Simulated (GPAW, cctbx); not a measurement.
## By hand: from a DFT structure factor to an extinction distance in (LiCl)3(MgS)3

(LiCl)3(MgS)3, P4/mmm (no. 123), a = 3.6718 Å, b = 3.6718 Å, c = 15.5921 Å, α = 90.00°, β = 90.00°, γ = 90.00°.

| atom | mult. | x | y | z |
| --- | --- | --- | --- | --- |
| Cl1 | 2 | 1/2 | 1/2 | 0.8363 |
| Cl2 | 1 | 0 | 0 | 0 |
| S1 | 2 | 0 | 0 | 0.3312 |
| S2 | 1 | 1/2 | 1/2 | 1/2 |
| Mg1 | 2 | 1/2 | 1/2 | 0.3351 |
| Mg2 | 1 | 0 | 0 | 1/2 |
| Li1 | 2 | 0 | 0 | 0.8316 |
| Li2 | 1 | 1/2 | 1/2 | 0 |

The cell is a (LiCl)3(MgS)3 superlattice along [001] of the rock-salt type, started at the mean lattice constant and relaxed freely, with no substrate.

A DFT run (GPAW, PBE, 550 eV, 7×7×2 k-points (along the axes of the calculation cell), Fermi–Dirac width 0.05 eV) gives the static X-ray structure factor of 001 as 15.182 e for the conventional cell; superposed free atoms give 15.208 e. **Problem.** Find the Fourier component V of the crystal potential and the two-beam extinction distance at 120 kV in both cases.

### 1. Geometry

The cell volume is Ω = 210.21 Å³ and d(001) = 15.5921 Å, so g = 1/d = 0.0641 Å⁻¹.

### 2. The nuclei

Electrons feel nuclei as well as electrons, so the nuclear charges are summed with the same phases.

Phase sums Σ exp(2πi h·x), turned so that the total is real and positive: Cl -2.032, S +1.977, Mg +2.019, Li -1.981. Then F_Z = 17 × (-2.032) + 16 × (+1.977) + 12 × (+2.019) + 3 × (-1.981) = 15.37 e. The electron term has the same sign for this reflection.

### 3. Mott–Bethe

Poisson's equation, term by term, gives V = (e/4πε₀)(F_Z − F)/(πΩg²), with e/4πε₀ = 14.3996 V Å.

The prefactor is 14.3996 × 15.5921²/(π × 210.21) = 5.30087 V per electron. Free atoms: (15.37 − 15.208) × 5.30087 = 0.842 V. Crystal: (15.37 − 15.182) × 5.30087 = 0.980 V. F changes by -0.17 % and V by +16.4 %: the same 0.03 e is measured against F_Z − F = 0.2 e in place of F = 15.2 e.

### 4. Extinction distance

In the two-beam case ξ = 1/(λU) with U = 2γm₀eV/h², that is ξ = 150.41 V Å²/(γλV).

At 120 kV, λ = 0.03349 Å and γ = 1.2348. Free atoms: ξ = 4317 Å. Crystal: ξ = 3710 Å. The thickness fringes go as sin²(πt/ξ), so the two patterns slip by a quarter of a period when t|1/ξ₁ − 1/ξ₀| = 1/4, at t ≈ 660 nm. Thermal motion, absorption and many-beam coupling, left out here, change a real pattern.

### 5. Answer

V(001) is 0.98 V against 0.84 V, and ξ is 3710 against 4317 Å. Limits: static atoms, two beams.

What the underlying runs cost (LiMgSCl), on shared hosts:

| program | run | level | atoms | k-mesh | cutoff | hardware | wall time |
| --- | --- | --- | --- | --- | --- | --- | --- |
| GPAW | relaxation | PBE | 12 | 6×6×2 | 670 eV | 4 MPI ranks of Arm Neoverse V2 | 3.2 min |
| GPAW | SCF and density | PBE | 12 | 7×7×2 | 550 eV | 4 MPI ranks of Arm Neoverse V2 | 26 s |
| cctbx | structure factors | – | – | – | – | 1 thread of Arm Neoverse V2 | 0.24 s |

Each time is that of one step. Some steps read the files of earlier runs, which need not all be listed here.
